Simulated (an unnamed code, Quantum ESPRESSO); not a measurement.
# Mode couplings of AlCu in the L11 ordering in a second program, part 2 of 3

Each step names its level of theory.

So far. Step 2 (Tight relaxation): The largest force is now zero by symmetry and the largest stress component 0.0084 GPa. Step 3 (Ground state with pw.x): With these potentials, mesh and smearing the cell is at -0.42 GPa. The relaxed cell has a = 2.784, c = 12.335 Å (conventional setting).

The structure was built from a prototype and need not be the compound's stable phase.

### Step 4. Second program, linear response: Methfessel–Paxton smearing of 0.2 eV

Level of this step: DFT PBE, scalar-relativistic, plane waves, GBRV ultrasoft pseudopotentials (Quantum ESPRESSO).

ph.x gives each mode's frequency and linewidth; λ of a mode follows from Gaussian double-delta sums over the k mesh, here at four widths.

Input file ph.in:

```
phonons and couplings
 &inputph
    prefix='x',
    outdir='./tmp',
    tr2_ph=1.0d-15,
    fildyn='x.dyn',
    fildvscf='dvscf',
    ldisp=.true.,
    nq1=2,
    nq2=2,
    nq3=2,
    electron_phonon='simple',
    el_ph_ngauss=0,
    el_ph_sigma=0.00734986,
    el_ph_nsigma=4,
    alpha_mix(1)=0.5,
    amass(1)=26.9815,
    amass(2)=63.546,
 /
```

Launch:

```bash
$ OMP_NUM_THREADS=1 mpirun -n 4 ph.x -nk 4 -in ph.in > ph.x.log
```

The log of the run:

```text
[banner, memory and clock lines left out]
Program PHONON v.7.5

     ./tmp/x.save/

     IMPORTANT: XC functional enforced from input :
     Exchange-correlation= PBE
                           (   1   4   3   4   0   0   0)
     Any further DFT definition will be discarded
     Please, verify this is what you really want

     G-vector sticks info

     Reading collected, re-writing distributed wavefunctions in ./tmp/

     Dynamical matrices for ( 2, 2, 2)  uniform grid of q-points
     (   4 q-points):
       N         xq(1)         xq(2)         xq(3)
       1   0.000000000   0.000000000   0.000000000
       2   0.270433302   0.270433302  -0.850816888
       3   0.540866605  -0.580383586  -0.580383586
       4  -0.309950284  -0.309950284  -0.309950284

     Number and degeneracy of irreps per q-point
       N         xq(1)         xq(2)         xq(3)   N irreps
       1   0.000000000   0.000000000   0.000000000       4
        1   1   2   2
       2   0.270433302   0.270433302  -0.850816888       6
     No degeneracy
       3   0.540866605  -0.580383586  -0.580383586       6
     No degeneracy
       4  -0.309950284  -0.309950284  -0.309950284       4
        1   2   1   2

     Saving dvscf to file. Distribute only q points, not irreducible representations.

     Calculation of q =    0.0000000   0.0000000   0.0000000

     phonons and couplings

     bravais-lattice index     =            0
     lattice parameter (alat)  =       8.3429  a.u.
     unit-cell volume          =     186.2774 (a.u.)^3
     number of atoms/cell      =            2
     number of atomic types    =            2
     kinetic-energy cut-off    =      52.0000  Ry
     charge density cut-off    =     416.0000  Ry
     convergence threshold     =      1.0E-15
     beta                      =       0.5000
     number of iterations used =            4
     Exchange-correlation= PBE
                           (   1   4   3   4   0   0   0)

     celldm(1)=    8.34287  celldm(2)=    0.00000  celldm(3)=    0.00000
     celldm(4)=    0.00000  celldm(5)=    0.00000  celldm(6)=    0.00000

     crystal axes: (cart. coord. in units of alat)
               a(1) = (  0.8350  0.3891  0.3891 )
               a(2) = (  0.3891  0.8350  0.3891 )
               a(3) = (  0.3891  0.3891  0.8350 )

     reciprocal axes: (cart. coord. in units 2 pi/alat)
               b(1) = (  1.7016 -0.5409 -0.5409 )
               b(2) = ( -0.5409  1.7016 -0.5409 )
               b(3) = ( -0.5409 -0.5409  1.7016 )

     Atoms inside the unit cell:

     Cartesian axes

     site n.  atom      mass           positions (alat units)
        1  Al     26.9815   tau(    1) = (    0.00000    0.00000    0.00000  )
        2  Cu     63.5460   tau(    2) = (    0.80658    0.80658    0.80658  )

     Computing dynamical matrix for
                    q = (   0.0000000   0.0000000   0.0000000 )

     13 Sym.Ops. (with q -> -q+G )

     G cutoff =  733.4407  (  26637 G-vectors)     FFT grid: ( 60, 60, 60)
     G cutoff =  366.7204  (   9377 G-vectors)  smooth grid: ( 40, 40, 40)

     number of k points=    65  Methfessel-Paxton smearing, width (Ry)=  0.0147

     PseudoPot. # 1 for Al read from file:
     ./pseudo/Al.upf
     Pseudo is Ultrasoft + core correction, Zval =  3.0
     Using radial grid of  893 points,  3 beta functions with:
                l(1) =   0
                l(2) =   1
                l(3) =   2
     Q(r) pseudized with  8 coefficients,  rinner =    0.900   0.900   0.900
                                                       0.900   0.900

     PseudoPot. # 2 for Cu read from file:
     ./pseudo/Cu.upf
     Pseudo is Ultrasoft + core correction, Zval = 19.0
     Using radial grid of  867 points,  6 beta functions with:
                l(1) =   0
                l(2) =   0
                l(3) =   1
                l(4) =   1
                l(5) =   2
                l(6) =   2
     Q(r) pseudized with  8 coefficients,  rinner =    1.150   1.150   1.150
                                                       1.150   1.150

     Mode symmetry, D_3d (-3m)  point group:

     Atomic displacements:
     There are    4 irreducible representations

     Representation     1      1 modes -  To be done

     Representation     2      1 modes -  To be done

     Representation     3      2 modes -  To be done

     Representation     4      2 modes -  To be done

     Alpha used in Ewald sum =   2.8000

     Representation #   1 mode #   1

     Self-consistent Calculation

     Pert. #  1: Fermi energy shift (Ry) =     0.0000E+00     0.0000E+00

      thresh= 1.000E-02 alpha_mix =  0.500 |ddv_scf|^2 =  4.527E-07

     Pert. #  1: Fermi energy shift (Ry) =     0.0000E+00     0.0000E+00

      thresh= 6.728E-05 alpha_mix =  0.500 |ddv_scf|^2 =  4.494E-08

     Pert. #  1: Fermi energy shift (Ry) =     0.0000E+00     0.0000E+00

      thresh= 2.120E-05 alpha_mix =  0.500 |ddv_scf|^2 =  4.811E-09

     Pert. #  1: Fermi energy shift (Ry) =     0.0000E+00     0.0000E+00

      thresh= 6.936E-06 alpha_mix =  0.500 |ddv_scf|^2 =  6.214E-12

     Pert. #  1: Fermi energy shift (Ry) =     0.0000E+00     0.0000E+00

      thresh= 2.493E-07 alpha_mix =  0.500 |ddv_scf|^2 =  2.847E-13

     Pert. #  1: Fermi energy shift (Ry) =     0.0000E+00     0.0000E+00

      thresh= 5.336E-08 alpha_mix =  0.500 |ddv_scf|^2 =  1.065E-14

     Pert. #  1: Fermi energy shift (Ry) =     0.0000E+00     0.0000E+00

      thresh= 1.032E-08 alpha_mix =  0.500 |ddv_scf|^2 =  1.781E-17

     End of self-consistent calculation

     Convergence has been achieved

     Representation #   2 mode #   2

     Self-consistent Calculation

     Pert. #  1: Fermi energy shift (Ry) =     0.0000E+00     0.0000E+00

      thresh= 1.000E-02 alpha_mix =  0.500 |ddv_scf|^2 =  1.262E-04

     Pert. #  1: Fermi energy shift (Ry) =     0.0000E+00     0.0000E+00

      thresh= 1.123E-03 alpha_mix =  0.500 |ddv_scf|^2 =  9.220E-06

     Pert. #  1: Fermi energy shift (Ry) =     0.0000E+00     0.0000E+00

      thresh= 3.037E-04 alpha_mix =  0.500 |ddv_scf|^2 =  4.359E-07

     Pert. #  1: Fermi energy shift (Ry) =     0.0000E+00     0.0000E+00

      thresh= 6.602E-05 alpha_mix =  0.500 |ddv_scf|^2 =  7.391E-10

     Pert. #  1: Fermi energy shift (Ry) =     0.0000E+00     0.0000E+00

      thresh= 2.719E-06 alpha_mix =  0.500 |ddv_scf|^2 =  3.765E-11

     Pert. #  1: Fermi energy shift (Ry) =     0.0000E+00     0.0000E+00

      thresh= 6.136E-07 alpha_mix =  0.500 |ddv_scf|^2 =  1.950E-12

     Pert. #  1: Fermi energy shift (Ry) =     0.0000E+00     0.0000E+00

      thresh= 1.396E-07 alpha_mix =  0.500 |ddv_scf|^2 =  1.531E-14

[...]
0.900   0.900

     PseudoPot. # 2 for Cu read from file:
     ./pseudo/Cu.upf
     Pseudo is Ultrasoft + core correction, Zval = 19.0
     Using radial grid of  867 points,  6 beta functions with:
[...]
Q(r) pseudized with  8 coefficients,  rinner =    1.150   1.150   1.150
                                                       1.150   1.150

     atomic species   valence    mass     pseudopotential
     Al                3.00    26.98150     Al( 1.00)
     Cu               19.00    63.54600     Cu( 1.00)

     12 Sym. Ops., with inversion, found

   Cartesian axes

     site n.     atom                  positions (alat units)
         1        Al     tau(   1) = (   0.0000000   0.0000000   0.0000000  )
         2        Cu     tau(   2) = (   0.8065810   0.8065810   0.8065810  )

     number of k points=   130  Methfessel-Paxton smearing, width (Ry)=  0.0147

     Number of k-points >= 100: set verbosity='high' to print them.

     Dense  grid:    26637 G-vectors     FFT dimensions: (  60,  60,  60)

     Smooth grid:     9377 G-vectors     FFT dimensions: (  40,  40,  40)

     The potential is recalculated from file :
     ./tmp/_ph0/x.q_4/x.save/charge-density

     Starting wfcs are   17 atomic +    4 random wfcs

     Band Structure Calculation
     Davidson diagonalization with overlap

     ethr =  4.55E-11,  avg # of iterations = 14.2

     End of band structure calculation

     Number of k-points >= 100: set verbosity='high' to print the bands.

     the Fermi energy is    11.7509 ev

     Writing config to output data dir ./tmp/_ph0/x.q_4/x.save/ :
     XML data file

     phonons and couplings

     bravais-lattice index     =            0
     lattice parameter (alat)  =       8.3429  a.u.
     unit-cell volume          =     186.2774 (a.u.)^3
     number of atoms/cell      =            2
     number of atomic types    =            2
     kinetic-energy cut-off    =      52.0000  Ry
     charge density cut-off    =     416.0000  Ry
     convergence threshold     =      1.0E-15
     beta                      =       0.5000
     number of iterations used =            4
     Exchange-correlation= PBE
                           (   1   4   3   4   0   0   0)

     celldm(1)=    8.34287  celldm(2)=    0.00000  celldm(3)=    0.00000
     celldm(4)=    0.00000  celldm(5)=    0.00000  celldm(6)=    0.00000

     crystal axes: (cart. coord. in units of alat)
               a(1) = (  0.8350  0.3891  0.3891 )
               a(2) = (  0.3891  0.8350  0.3891 )
               a(3) = (  0.3891  0.3891  0.8350 )

     reciprocal axes: (cart. coord. in units 2 pi/alat)
               b(1) = (  1.7016 -0.5409 -0.5409 )
               b(2) = ( -0.5409  1.7016 -0.5409 )
               b(3) = ( -0.5409 -0.5409  1.7016 )

     Atoms inside the unit cell:

     Cartesian axes

     site n.  atom      mass           positions (alat units)
        1  Al     26.9815   tau(    1) = (    0.00000    0.00000    0.00000  )
        2  Cu     63.5460   tau(    2) = (    0.80658    0.80658    0.80658  )

     Computing dynamical matrix for
                    q = (  -0.3099503  -0.3099503  -0.3099503 )

     13 Sym.Ops. (with q -> -q+G )

     G cutoff =  733.4407  (  26637 G-vectors)     FFT grid: ( 60, 60, 60)
     G cutoff =  366.7204  (   9377 G-vectors)  smooth grid: ( 40, 40, 40)

     number of k points=   130  Methfessel-Paxton smearing, width (Ry)=  0.0147

     PseudoPot. # 1 for Al read from file:
     ./pseudo/Al.upf
     Pseudo is Ultrasoft + core correction, Zval =  3.0
     Using radial grid of  893 points,  3 beta functions with:
[...]
l(2) =   1
                l(3) =   2
     Q(r) pseudized with  8 coefficients,  rinner =    0.900   0.900   0.900
                                                       0.900   0.900

     PseudoPot. # 2 for Cu read from file:
     ./pseudo/Cu.upf
     Pseudo is Ultrasoft + core correction, Zval = 19.0
     Using radial grid of  867 points,  6 beta functions with:
                l(1) =   0
                l(2) =   0
                l(3) =   1
                l(4) =   1
                l(5) =   2
                l(6) =   2
     Q(r) pseudized with  8 coefficients,  rinner =    1.150   1.150   1.150
                                                       1.150   1.150

     Mode symmetry, D_3d (-3m)  point group:

     Atomic displacements:
     There are    4 irreducible representations

     Representation     1      1 modes -  To be done

     Representation     2      2 modes -  To be done

     Representation     3      1 modes -  To be done

     Representation     4      2 modes -  To be done

     Alpha used in Ewald sum =   2.8000

     Representation #   1 mode #   1

     Self-consistent Calculation

[...]
End of self-consistent calculation

     Convergence has been achieved

     Representation #   2 modes #   2   3

     Self-consistent Calculation

[...]
End of self-consistent calculation

     Convergence has been achieved

     Representation #   3 mode #   4

     Self-consistent Calculation

[...]
thresh= 2.497E-07 alpha_mix =  0.500 |ddv_scf|^2 =  4.088E-13

      thresh= 6.394E-08 alpha_mix =  0.500 |ddv_scf|^2 =  6.944E-16

     End of self-consistent calculation

     Convergence has been achieved

     Representation #   4 modes #   5   6

     Self-consistent Calculation

      thresh= 1.000E-02 alpha_mix =  0.500 |ddv_scf|^2 =  1.514E-08

      thresh= 1.230E-05 alpha_mix =  0.500 |ddv_scf|^2 =  3.422E-09

      thresh= 5.850E-06 alpha_mix =  0.500 |ddv_scf|^2 =  7.042E-12

      thresh= 2.654E-07 alpha_mix =  0.500 |ddv_scf|^2 =  8.922E-14

      thresh= 2.987E-08 alpha_mix =  0.500 |ddv_scf|^2 =  7.371E-15

      thresh= 8.586E-09 alpha_mix =  0.500 |ddv_scf|^2 =  3.941E-17

     End of self-consistent calculation

     Convergence has been achieved

     Number of q in the star =    1
     List of q in the star:
          1  -0.309950284  -0.309950284  -0.309950284

     Diagonalizing the dynamical matrix

     q = (   -0.309950284  -0.309950284  -0.309950284 )

 **************************************************************************
     freq (    1) =       2.848650 [THz] =      95.020749 [cm-1]
     freq (    2) =       2.848650 [THz] =      95.020749 [cm-1]
     freq (    3) =       4.250772 [THz] =     141.790497 [cm-1]
     freq (    4) =       4.250772 [THz] =     141.790497 [cm-1]
     freq (    5) =       5.050833 [THz] =     168.477644 [cm-1]
     freq (    6) =       9.063901 [THz] =     302.339202 [cm-1]
 **************************************************************************

     Mode symmetry, D_3d (-3m)  point group:

     freq (   1-   2) =         95.0  [cm-1]   --> E_g  L_3
     freq (   3-   4) =        141.8  [cm-1]   --> E_u  L_3'
     freq (   5-   5) =        168.5  [cm-1]   --> A_1g L_1
     freq (   6-   6) =        302.3  [cm-1]   --> A_2u L_2'

     Gaussian Broadening:   0.007 Ry, ngauss=   0
     DOS =  2.155226 states/spin/Ry/Unit Cell at Ef= 11.751520 eV
     double delta at Ef =  0.049603
[...]
Gaussian Broadening:   0.015 Ry, ngauss=   0
     DOS =  2.704135 states/spin/Ry/Unit Cell at Ef= 11.768279 eV
     double delta at Ef =  7.331006
[...]
Gaussian Broadening:   0.022 Ry, ngauss=   0
     DOS =  3.103286 states/spin/Ry/Unit Cell at Ef= 11.779808 eV
     double delta at Ef = 15.860668
[...]
lambda(    5)=  0.0174   gamma=    1.31 GHz
     lambda(    6)=  0.0086   gamma=    2.08 GHz

     Gaussian Broadening:   0.029 Ry, ngauss=   0
     DOS =  3.265077 states/spin/Ry/Unit Cell at Ef= 11.789223 eV
     double delta at Ef = 19.514569
     lambda(    1)=  0.0727   gamma=    1.84 GHz
     lambda(    2)=  0.0727   gamma=    1.84 GHz
     lambda(    3)=  0.0069   gamma=    0.39 GHz
     lambda(    4)=  0.0069   gamma=    0.39 GHz
     lambda(    5)=  0.0181   gamma=    1.44 GHz
     lambda(    6)=  0.0126   gamma=    3.22 GHz
```

This step gave:

```
highest frequency, solved or plainly interpolated : 341.4 cm⁻¹
omega log against width                           : 33.63, 30.61, 26.29, 25.13 meV, at widths 0.1 to 0.4 eV
```

As ph.x prints them, no sum rule imposed; at the zone centre the sum is no linewidth. Double-delta sums:

| q1 | q2 | q3 | star | mode | omega (meV) | lambda_q, sigma 0.1 eV | lambda_q, sigma 0.2 eV | lambda_q, sigma 0.3 eV | lambda_q, sigma 0.4 eV | half width at sigma 0.2 (meV) |
| --- | --- | --- | --- | --- | --- | --- | --- | --- | --- | --- |
| 0 | 0 | 0 | 1 | 1 | 1.138 | 0 | 0 | 0 | 0 | 0 |
| 0 | 0 | 0 | 1 | 2 | 1.544 | 0 | 0 | 0 | 0 | 0 |
| 0 | 0 | 0 | 1 | 3 | 1.544 | 0 | 0 | 0 | 0 | 0 |
| 0 | 0 | 0 | 1 | 4 | 20.44 | 0 | 2.00e-4 | 0.0035 | 0.0066 | 4.14e-5 |
| 0 | 0 | 0 | 1 | 5 | 20.44 | 0 | 2.00e-4 | 0.0035 | 0.0066 | 4.14e-5 |
| 0 | 0 | 0 | 1 | 6 | 36.72 | 0 | 2.00e-4 | 0.0031 | 0.0061 | 1.65e-4 |
| 0 | 0 | -0.5 | 3 | 1 | 12.91 | 3.00e-4 | 0.0387 | 0.0733 | 0.0796 | 0.004012 |
| 0 | 0 | -0.5 | 3 | 2 | 18.82 | 0.0836 | 0.0236 | 0.0188 | 0.0161 | 0.005211 |
| 0 | 0 | -0.5 | 3 | 3 | 19.3 | 0.1501 | 0.0435 | 0.0342 | 0.031 | 0.01013 |
| 0 | 0 | -0.5 | 3 | 4 | 27.23 | 0 | 0.0026 | 0.0052 | 0.0074 | 0.001199 |
| 0 | 0 | -0.5 | 3 | 5 | 30.66 | 0.0206 | 0.019 | 0.0309 | 0.0314 | 0.01117 |
| 0 | 0 | -0.5 | 3 | 6 | 42.12 | 0.5563 | 0.1594 | 0.1338 | 0.1279 | 0.1766 |
| 0 | -0.5 | -0.5 | 3 | 1 | 13.24 | 9.00e-4 | 0.0095 | 0.0125 | 0.0111 | 0.001034 |
| 0 | -0.5 | -0.5 | 3 | 2 | 13.75 | 0.0021 | 0.0056 | 0.0037 | 0.0031 | 6.62e-4 |
| 0 | -0.5 | -0.5 | 3 | 3 | 18.28 | 0.0019 | 0.0051 | 0.0034 | 0.0028 | 0.001075 |
| 0 | -0.5 | -0.5 | 3 | 4 | 27.98 | 4.00e-4 | 0.0111 | 0.02 | 0.0197 | 0.005418 |
| 0 | -0.5 | -0.5 | 3 | 5 | 33.42 | 0.0075 | 0.0199 | 0.0129 | 0.01 | 0.01385 |
| 0 | -0.5 | -0.5 | 3 | 6 | 42.33 | 0.0558 | 0.1488 | 0.0964 | 0.0682 | 0.1665 |
| -0.5 | -0.5 | -0.5 | 1 | 1 | 11.78 | 0 | 0.0279 | 0.0662 | 0.0727 | 0.00244 |
| -0.5 | -0.5 | -0.5 | 1 | 2 | 11.78 | 0 | 0.0279 | 0.0662 | 0.0727 | 0.00244 |
| -0.5 | -0.5 | -0.5 | 1 | 3 | 17.58 | 0 | 0.0019 | 0.0048 | 0.0069 | 3.72e-4 |
| -0.5 | -0.5 | -0.5 | 1 | 4 | 17.58 | 0 | 0.0019 | 0.0048 | 0.0069 | 3.72e-4 |
| -0.5 | -0.5 | -0.5 | 1 | 5 | 20.89 | 1.00e-4 | 0.0105 | 0.0174 | 0.0181 | 0.002854 |
| -0.5 | -0.5 | -0.5 | 1 | 6 | 37.49 | 0 | 0.0024 | 0.0086 | 0.0126 | 0.002151 |

Mean over the q mesh without its centre; few wavevectors enter, so none of the widths can be taken as converged. Coupling constant λ, lambda against Gaussian width:

| Gaussian width (eV) | coupling constant λ, lambda |
| --- | --- |
| 0.100 | 0.377 |
| 0.200 | 0.219 |
| 0.300 | 0.215 |
| 0.400 | 0.202 |

λ runs from 0.377 at 0.1 eV to 0.202 at 0.4 eV.

(Part 2 of 3 ends here.)

[Logs are printed without paths, hosts, clocks, repeated set-up lines and the standing remarks that a program may print on its own settings, such as how far it seeks lower states.]

[Hosts, paths, dates, database ids (printed as entryN), source tags and the programs' standing remarks are cut or masked in the printed files.]
